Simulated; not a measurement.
## What other settings do to the phonons of KLuSeS (built on the sites of a database entry of KLuS2)

Wanted: the effect of changed and faulty phonon settings on KLuSeS (built on the sites of a database entry of KLuS2).

Main program and level: unnamed code; DFT PBEsol, scalar-relativistic, plane waves, PAW.

The structure was built from a prototype and need not be the compound's stable phase.

### Step 1. Starting point

It takes space group R3m (No. 160, trigonal). The conventional cell has a = 3.985 Å, b = 3.985 Å, c = 22.185 Å, α = 90.00°, β = 90.00°, γ = 120.00°. K has 3 S at 3.16 Å and 3 Se at 3.21 Å nearest. Lu has 3 S at 2.70 Å and 3 Se at 2.79 Å nearest. Nearest to S lie 3 Lu at 2.70 Å and 3 K at 3.16 Å. Nearest to Se lie 3 Lu at 2.79 Å and 3 K at 3.21 Å. Farther neighbours and most contacts between anions are not listed.

### Step 2. Zone-centre response

The cell comes from relaxations at this level that are not shown. The zone centre is the only wavevector solved here; it holds the modes that light can see, as far as symmetry allows. The response to a homogeneous field gives the Born charges and the dielectric tensor, and its change with displacement the Raman tensors.

input.yaml reads:

```yaml
crystal:
  lattice:
    - [1.9927081059, 1.1504922374, 7.3950780765]
    - [-1.9927081059, 1.1504922374, 7.3950780765]
    - [0.0, -2.3009794467, 7.3950788587]
  atoms:
    - { symbol: K, position: [-0.0023181358, -0.0023181358, -0.0023181358] }
    - { symbol: Lu, position: [0.5034015697, 0.5034015697, 0.5034015697] }
    - { symbol: S, position: [0.2334061786, 0.2334061786, 0.2334061786] }
    - { symbol: Se, position: [0.7655103874, 0.7655103874, 0.7655103874] }
kpoints:
  mp_grid: { grid: [9, 9, 9] }
hamiltonian:
  xc: pbesol
scf:
  occupations: { method: fixed }
output:
  eigenvalues: true
phonons:
  method: dfpt
  dielectric: true
  rigid_motions: translations
  raman: true
```

Launch:

```bash
> dft run input.yaml --threads 8 --pin off --max-ram 14336MiB --backend cpu --events-out ev --progress --plain --runs-dir out
```

Numbers of over 12 decimals in the logs are rounded to 6 here.

The log of the run:

```text
Engine: dft, aarch64-unknown-linux-gnu
Pseudopotentials: kind: paw
Pseudopotential: K, paw, valence charge 9, recommended cutoff 420 eV (normal), K.paw
Pseudopotential: Lu, paw, valence charge 25, recommended cutoff 420 eV (normal), Lu.paw
Pseudopotential: S, paw, valence charge 6, recommended cutoff 420 eV (normal), S.paw
Pseudopotential: Se, paw, valence charge 16, recommended cutoff 420 eV (normal), Se.paw
Functional definition: PBEsol
  exchange = pbesol_x
  correlation = pbesol_c
Crystal: 4 atoms, lattice volume = 101.723 Å³
Basis set: ecut = 420 eV, 1987 PW (Γ), exchange–correlation on 108×108×108 points (8 copies of the dense FFT grid, shifted against one another)
Bands: 34, of which v1, the nominal top of the filled ones, is band 28 counted from 1 (27 counted from 0)
Symmetry: 6 space group operations
k-points: 205 of 729 (irreducible under 2 space group operations, time reversal used)
Non-local potential: K, projectors of the file, l = 0: 3, l = 1: 2, l = 2: 2
Non-local potential: Lu, projectors of the file, l = 0: 3, l = 1: 2, l = 2: 2, l = 3: 3
Non-local potential: S, projectors of the file, l = 0: 2, l = 1: 2, l = 2: 2
Non-local potential: Se, projectors of the file, l = 0: 2, l = 1: 2, l = 2: 3, l = 3: 1
PAW form: soft (Blöchl's): semilocal exchange-correlation on the pseudo side does not see the compensation charge
PAW frozen core: K, regenerated for the run's functional, and the local potential with it (the file was generated under x = pbe(κ = 0.804, μ = 0.219515), c = pbe(β = 0.066725))
PAW frozen core: Lu, regenerated for the run's functional, and the local potential with it (the file was generated under x = pbe(κ = 0.804, μ = 0.219515), c = pbe(β = 0.066725))
PAW frozen core: S, regenerated for the run's functional, and the local potential with it (the file was generated under x = pbe(κ = 0.804, μ = 0.219515), c = pbe(β = 0.066725))
PAW frozen core: Se, regenerated for the run's functional, and the local potential with it (the file was generated under x = pbe(κ = 0.804, μ = 0.219515), c = pbe(β = 0.066725))
PAW one-centre angular grid: K, 110 points (default); XC on 64 Gauss nodes
PAW one-centre angular grid: Lu, 590 points (default); XC on 64 Gauss nodes
PAW one-centre angular grid: S, 110 points (default); XC on 64 Gauss nodes
PAW one-centre angular grid: Se, 590 points (default); XC on 64 Gauss nodes
Initial density: superposition of atomic densities (neutral atoms: chi_scale 0, normalization atom), corrected by the library's trained network
Initial wavefunctions: pseudopotential atomic-orbital guess
Functional: x = pbesol(κ = 0.804, μ = 0.123457), c = pbesol(β = 0.046)
SCF iter   1: F=—  HF=-22443.792613 eV  |F-HF|=—  |Δ(HF+E_count)|=         —  Δρ=4.00e-3  dr2=2.96e-2  ethr=1.77e-3  ⟨swp⟩=5.3  Hψ=26279  notcnv=0  defer=674
preconditioner: auto → Resta (q_TF=auto, 2.470 Å⁻¹)  ε∞=5.6  [insulator: Δε(μ)=1.800 eV  Ē_g=10.259 eV  n_scr=28 (ndim 8)  ℏωp=22.1 eV  f_vac=0.078  ε∞_Penn≈5.6]
SCF iter   2: F=—  HF=-22443.783397 eV  |F-HF|=—  |Δ(HF+E_count)|=   9.22e-3  Δρ=1.76e-3  dr2=5.12e-3  ethr=5.29e-5  ⟨swp⟩=3.1  Hψ=15187  notcnv=0  defer=816
SCF iter   3: F=—  HF=-22443.782557 eV  |F-HF|=—  |Δ(HF+E_count)|=   8.40e-4  Δρ=6.06e-4  dr2=3.49e-4  ethr=9.15e-6  ⟨swp⟩=3.9  Hψ=11470  notcnv=0  defer=816
SCF iter   4: F=—  HF=-22443.782576 eV  |F-HF|=—  |Δ(HF+E_count)|=   1.89e-5  Δρ=3.70e-4  dr2=1.33e-4  ethr=6.23e-7  ⟨swp⟩=3.0  Hψ=16241  notcnv=0  defer=814
SCF iter   5: F=—  HF=-22443.782522 eV  |F-HF|=—  |Δ(HF+E_count)|=   5.42e-5  Δρ=1.07e-4  dr2=2.08e-5  ethr=2.37e-7  ⟨swp⟩=3.0  Hψ=13903  notcnv=0  defer=810
SCF iter   6: F=—  HF=-22443.782532 eV  |F-HF|=—  |Δ(HF+E_count)|=   9.82e-6  Δρ=4.36e-5  dr2=2.43e-6  ethr=3.71e-8  ⟨swp⟩=2.0  Hψ=12391  notcnv=0  defer=661
SCF iter   7: F=—  HF=-22443.782515 eV  |F-HF|=—  |Δ(HF+E_count)|=   1.67e-5  Δρ=2.09e-5  dr2=5.95e-7  ethr=4.34e-9  ⟨swp⟩=3.0  Hψ=13052  notcnv=0  defer=403
SCF iter   8: F=—  HF=-22443.782516 eV  |F-HF|=—  |Δ(HF+E_count)|=   8.26e-7  Δρ=5.63e-6  dr2=5.40e-8  ethr=1.06e-9  ⟨swp⟩=2.3  Hψ=12501  notcnv=0  defer=407
SCF iter   9: F=—  HF=-22443.782516 eV  |F-HF|=—  |Δ(HF+E_count)|=   3.46e-8  Δρ=2.04e-6  dr2=7.72e-9  ethr=9.65e-11  ⟨swp⟩=2.9  Hψ=13096  notcnv=0  defer=414
SCF iter  10: F=—  HF=-22443.782516 eV  |F-HF|=—  |Δ(HF+E_count)|=   5.09e-9  Δρ=6.13e-7  dr2=8.02e-10  ethr=1.38e-11  ⟨swp⟩=2.5  Hψ=12546  notcnv=0  defer=418
SCF iter  11: F=—  HF=-22443.782516 eV  |F-HF|=—  |Δ(HF+E_count)|=  3.46e-10  Δρ=2.00e-7  dr2=5.60e-11  ethr=1.00e-12  ⟨swp⟩=15.5  Hψ=72747  notcnv=0
SCF iter  12: F=-22443.782516 eV  HF=-22443.782516 eV  |F-HF|=0.00e0  |Δ(HF+E_count)|=  7.28e-12  Δρ=8.50e-8  dr2=8.89e-12  ethr=1.00e-12  ⟨swp⟩=7.9  Hψ=43373  notcnv=0
SCF 1 converged in 12 iterations: F = -22443.782516 eV  dr2 = 8.89e-12
  greatest PAW one-centre occupation: 1.000 electrons in one spin orbital (limit 2), on the Se atom at site 3 (counted from 0), in its partial waves of l = 2
NSCF: frozen V_eff on 10 k-points
DFPT response loops at Γ: preconditioner auto → Resta (q_TF=auto, 2.470 Å⁻¹)  ε∞=5.7 (no band partly filled); β = 1.00, the filter's whole step (`scf.mixing.beta` (0.50) is not read by the response loops at its default; to damp them type it under 1.00, their step now; it binds the ground state too); Broyden in place of MSR1
── the response to a field inside a basis, on 10×10×10 k-points: an SCF that follows is theirs, and a resumed run solves both again ──
Bands: 29, of which v1, the nominal top of the filled ones, is band 28 counted from 1 (27 counted from 0)
k-points: 110
Initial density: handed on by an earlier stage of this run
Initial wavefunctions: pseudopotential atomic-orbital guess (no wavefunctions were taken with the density)
Eigensolver: Dense (110 Hₖ)
SCF iter   1: F=—  HF=-22443.765010 eV  |F-HF|=—  |Δ(HF+E_count)|=         —  Δρ=1.48e-4  dr2=5.78e-6  ethr=1.00e-1
preconditioner: auto → Resta (q_TF=auto, 2.470 Å⁻¹)  ε∞=7.9  [insulator: Δε(μ)=1.844 eV  Ē_g=8.414 eV  n_scr=28 (ndim 8)  ℏωp=22.1 eV  f_vac=0.074  ε∞_Penn≈7.9]
SCF iter   2: F=—  HF=-22443.765015 eV  |F-HF|=—  |Δ(HF+E_count)|=   4.51e-6  Δρ=8.54e-5  dr2=2.40e-6  ethr=1.03e-8
SCF iter   3: F=—  HF=-22443.765016 eV  |F-HF|=—  |Δ(HF+E_count)|=   1.67e-6  Δρ=4.07e-5  dr2=6.38e-7  ethr=4.29e-9
SCF iter   4: F=—  HF=-22443.765017 eV  |F-HF|=—  |Δ(HF+E_count)|=   3.60e-7  Δρ=7.96e-6  dr2=7.59e-8  ethr=1.14e-9
SCF iter   5: F=—  HF=-22443.765017 eV  |F-HF|=—  |Δ(HF+E_count)|=   9.77e-9  Δρ=4.24e-6  dr2=1.76e-8  ethr=1.36e-10
SCF iter   6: F=—  HF=-22443.765017 eV  |F-HF|=—  |Δ(HF+E_count)|=   9.32e-9  Δρ=6.36e-7  dr2=4.88e-10  ethr=3.15e-11
SCF iter   7: F=—  HF=-22443.765017 eV  |F-HF|=—  |Δ(HF+E_count)|=  7.06e-10  Δρ=2.54e-7  dr2=7.41e-11  ethr=1.00e-12
SCF iter   8: F=-22443.765017 eV  HF=-22443.765017 eV  |F-HF|=3.64e-12  |Δ(HF+E_count)|=  7.28e-11  Δρ=4.90e-8  dr2=3.44e-12  ethr=1.00e-12
SCF 1 converged in 8 iterations: F = -22443.765017 eV  dr2 = 3.44e-12
DFPT response loops at Γ: mixed as the last ones told, above
DFPT response loops at Γ: mixed as the last ones told, above
SCF converged after 12 iterations
Free energy (F): -22443.782516 eV
Harris-Foulkes:  -22443.782516 eV  (|F-HF|=0.00e0)
Internal energy: -22443.782516 eV  (E = F + TS)
E sigma→0 (E₀):  -22443.782516 eV
Fermi energy:    7.851943 eV
--- Per-component energies (eV) ---
  E_band       = -548.905079
  E_kinetic    = 901.190917
  E_local      = -12246.629485  (includes V_loc(G=0)·N_el)
  E_nonlocal   = 30.219745
  E_hartree    = 5420.740684
  E_xc         = -552.107288
  E_vxc        = -610.204282  (∫ρ·V_xc dr)
  E_paw        = -10468.190574  (= ΣΔE_a)
  E_vpaw       = 535.037298  (= ΣTr[D̂ρ^β])
  E_aug_tail   = -0.000568  (compensation charges beyond the density's cutoff)
  E_ewald      = -5531.376399
  E_core_change = 2.370453  (= ΣΔE_core)
  E_smearing   = -0.000000  (= −TS)
  E_closure    = 0.000000  (closes the sum)
  Σ components = -22443.782516   (vs F -22443.782516, Δ=0.00e0)
--- Band table (eV; the first three rows and the last of 205) ---
  k-point 0: bands = [... 24 lower, 5.8822, 7.3340, 7.8519, 7.8519, 10.8869, 11.1309, 11.1309, 11.1383, ... 2 higher]
  k-point 1: bands = [... 24 lower, 5.9181, 7.1349, 7.4065, 7.6641, 10.9478, 11.1513, 11.4217, 11.7143, ... 2 higher]
  k-point 2: bands = [... 24 lower, 5.9927, 6.0893, 7.2714, 7.3008, 10.5939, 11.6637, 12.0208, 12.4295, ... 2 higher]
  k-point 204: bands = [... 24 lower, 5.9524, 6.7650, 7.2251, 7.5840, 10.8623, 11.4520, 11.5776, 12.3980, ... 2 higher]
--- Phonons (Γ-DFPT): 8 representative perturbations + reference, on 205 of 729 k-points (Σ response iterations 30) ---
  k mesh reduced under 2 symmetry operations, with k and −k counted as one. Each operation leaves every solved perturbation unchanged. A smaller set is not considered because the run solves the response to a homogeneous field
  ASR residual: 5.032e-5 → 0.000e0 eV/Å²; symmetrization residual: 2.395e-4 eV/Å²
  ASR residual per site (eV/Å²): 5.03e-5 3.95e-5 2.97e-5 1.08e-5
  Γ frequencies (cm⁻¹): 0.00 0.00 0.00 96.63 96.63 133.12 133.12 155.37 182.30 197.29 197.29 248.31
  ε∞ (high-frequency dielectric tensor):
        6.069052     0.000000     0.000000
        0.000000     6.069052    -0.000000
        0.000000    -0.000000     4.429462
  ε⁰ (static dielectric tensor: ions relaxed, cell fixed):
       14.628576     0.000000    -0.000000
        0.000000    14.628576    -0.000002
       -0.000000    -0.000002     7.891030
  ε⁰ − ε∞ (ionic part):
        8.559525     0.000000    -0.000000
        0.000000     8.559525    -0.000001
       -0.000000    -0.000001     3.461568
  softest optical mode at Γ: 96.63 cm⁻¹; the repairs (sum rule, projections) moved no ω² at Γ by more than (4.97 cm⁻¹)²
  Born effective charges Z* (e; rows j = field, columns β = displacement):
    site 0:
         0.99727    0.00000   -0.00000
         0.00000    0.99727    0.00000
        -0.00000    0.00000    1.80090
    site 1:
         4.26754    0.00000   -0.00000
         0.00000    4.26754   -0.00000
        -0.00000   -0.00000    1.68134
    site 2:
        -2.72089    0.00000   -0.00000
         0.00000   -2.72089    0.00000
         0.00000    0.00000   -1.82090
    site 3:
        -2.54393    0.00000    0.00000
         0.00000   -2.54393    0.00000
         0.00000    0.00000   -1.66134
  Z* charge neutrality: 7.554e-3 e pre-enforcement
  solved inside a basis spanned on kpoints, on 10×10×10 k-points transformed towards the longest dipole: ε∞ is read to err by 2.3e-2, Z* by 2.9e-2 e (field_mesh: kpoints solves on kpoints); Z* is corrected for what the basis lacks
  Raman tensors (in the event stream and the table raman_tensors.tsv): an entry may err by 8.8e0 Å², one of the second-order susceptibility by 1.9e1 pm/V (basis, points and sum rule); their sum over the sites missed zero by 4.563e-4 Å² ahead of its enforcement
  optical modes at Γ without the LO–TO term, one row a degenerate level:
      ω (cm⁻¹)  modes    IR ((D/Å)²/amu)  static Raman (Å⁴/amu)  depolarisation
         96.63      2             0.3127                 0.3000           0.750
        133.12      2             8.6717                11.1210           0.750
        155.37      1             2.7101                 2.3400           0.080
        182.30      1             0.5717                23.8545           0.010
        197.29      2            11.4282                26.2879           0.750
        248.31      1             2.1970                12.6494           0.509
  optical modes at Γ + LO–TO along q̂ = [1.0000, 0.0000, 0.0000]:
      ω (cm⁻¹)  modes    IR ((D/Å)²/amu)  static Raman (Å⁴/amu)  depolarisation
         96.63      1             0.1564                 0.1500           0.750
         97.43      1             0.0127                 0.0410           0.750
        133.12      1             4.3358                 5.5605           0.750
        155.37      1             2.7101                 2.3400           0.080
        155.61      1             0.6451                 8.3831           0.750
        182.30      1             0.5717                23.8545           0.010
        197.29      1             5.7141                13.1440           0.750
        248.31      1             2.1970                12.6494           0.509
        259.87      1             9.5485                28.6732           0.750
  optical modes at Γ + LO–TO along q̂ = [0.0000, 1.0000, 0.0000]:
      ω (cm⁻¹)  modes    IR ((D/Å)²/amu)  static Raman (Å⁴/amu)  depolarisation
         96.63      1             0.1564                 0.1500           0.750
         97.43      1             0.0127                 0.0410           0.750
        133.12      1             4.3358                 5.5605           0.750
        155.37      1             2.7101                 2.3400           0.080
        155.61      1             0.6451                 8.3831           0.750
        182.30      1             0.5717                23.8545           0.010
        197.29      1             5.7141                13.1440           0.750
        248.31      1             2.1970                12.6494           0.509
        259.87      1             9.5485                28.6732           0.750
  optical modes at Γ + LO–TO along q̂ = [0.0000, 0.0000, 1.0000]:
      ω (cm⁻¹)  modes    IR ((D/Å)²/amu)  static Raman (Å⁴/amu)  depolarisation
         96.63      2             0.3127                 0.3000           0.750
        133.12      2             8.6717                11.1210           0.750
        173.31      1             0.3279                17.4057           0.030
        195.64      1             1.1131                 8.4547           0.005
        197.29      1             5.7141                13.1440           0.750
        197.29      1             5.7141                13.1440           0.750
        276.87      1             4.0378                24.4338           0.356
```

It took 9.7 min on 8 threads of Arm Neoverse V2, shared host; peak memory 4.3 GiB; 75 min of CPU time.

In the SCF lines HF is the Harris–Foulkes energy and dr2 the Hartree energy of the density residual, in eV; the loop may stop once dr2 is under the threshold and the program's other checks hold. Hψ counts applications of the Hamiltonian.

Numbers from this step:

```yaml
gap_on_the_k_mesh: 1.859 eV
volume_per_atom: 25.43 Å³
sum_rule_residual_before_enforcement: 5.03e-5 eV/Å²
miss_of_the_charge_sum_rule: 0.007554 e
estimated_error_of_the_dielectric_tensor: 0.02307
estimated_error_of_the_born_charges: 0.02909 e
point_group: 3m
highest_optical_mode_at_the_zone_centre_no_lo_to_term: 248.3 cm⁻¹
lowest_optical_zone_centre_mode: 96.63 cm⁻¹
mean_high_frequency_dielectric_constant: 5.523
largest_born_charge_third_of_the_trace: 3.405 e
mean_static_dielectric_constant: 12.38
top_of_the_zone_centre_spectrum_with_the_field: 276.9 cm⁻¹
```

Without the LO-TO term. Patterns of degenerate modes are one choice out of their space. The modes at Γ (shares of kinetic energy by element, %):

| mode | frequency (cm⁻¹) | symmetry | K % | Lu % | S % | Se % |
| --- | --- | --- | --- | --- | --- | --- |
| 1 | 0.0 | acoustic | 12 | 54 | 10 | 24 |
| 2 | 0.0 | acoustic | 12 | 54 | 10 | 24 |
| 3 | 0.0 | acoustic | 12 | 54 | 10 | 24 |
| 4 | 96.6 | E | 72 | 26 | 0 | 2 |
| 5 | 96.6 | E | 72 | 26 | 0 | 2 |
| 6 | 133.1 | E | 14 | 16 | 0 | 71 |
| 7 | 133.1 | E | 14 | 16 | 0 | 71 |
| 8 | 155.4 | A1 | 85 | 3 | 1 | 11 |
| 9 | 182.3 | A1 | 3 | 35 | 0 | 62 |
| 10 | 197.3 | E | 2 | 5 | 90 | 3 |
| 11 | 197.3 | E | 2 | 5 | 90 | 3 |
| 12 | 248.3 | A1 | 0 | 8 | 89 | 3 |

Displacements in mode 5 (96.6 cm⁻¹), the largest set to 1:
```
K1   0.00  1.00  0.00
Lu2  0.00 -0.28  0.00
S3   0.00  0.04  0.00
Se4  0.00  0.11  0.00
```

Displacements in mode 11 (197.3 cm⁻¹), the largest set to 1:
```
K1   0.00 -0.13  0.00
Lu2  0.00 -0.10  0.00
S3   0.00  1.00  0.00
Se4  0.00 -0.12  0.00
```

Before it was imposed, the acoustic sum rule was missed by 5.0e-5 eV/Å² and the charge sum rule by 0.0076 e. Small misses are needed for a sound result but don't prove that mesh and cutoff are converged. The lowest optical mode is real, 96.6 cm⁻¹.

### Step 3. Test: finite displacements in the unit cell alone

The change under test: finite displacements in the unit cell alone. Against the base run the input also has no field response, no Raman tensors and a cap on SCF iterations.

Changes to input.yaml since step 2:

```diff
@@ -16,2 +16,3 @@
   occupations: { method: fixed }
+  max_iter: 50
 output:
@@ -19,5 +20,2 @@
 phonons:
-  method: dfpt
-  dielectric: true
-  rigid_motions: translations
-  raman: true
+  method: fd
```

The log of the run:

```text
Error: invalid value for `phonons.supercell`: required by the finite-displacement method on a deck with neither qmesh nor qpoints — the diagonal repeat sets the real-space truncation of the force constants; set supercell: [n1, n2, n3], or qmesh: [n1, n2, n3] to solve the wavevectors of that mesh each in its own smallest supercell, or method: dfpt for the supercell-free response
```

Wall time 0.02 s (8 threads); peak memory 0.031 GiB.

The input was rejected at the start.

The program's message: “Error: invalid value for `phonons.supercell`: required by the finite-displacement method on a deck with neither qmesh nor qpoints — the diagonal repeat sets the real-space truncation of the force cons …”

The fault put into the input: finite displacements without a supercell.

[end of part 1 of 2]

[Logs are printed without paths, hosts, clocks, repeated set-up lines and the standing remarks that a program may print on its own settings, such as how far it seeks lower states.]

[Hosts, paths, dates, database ids (printed as entryN), source tags and the programs' standing remarks are cut or masked in the printed files.]
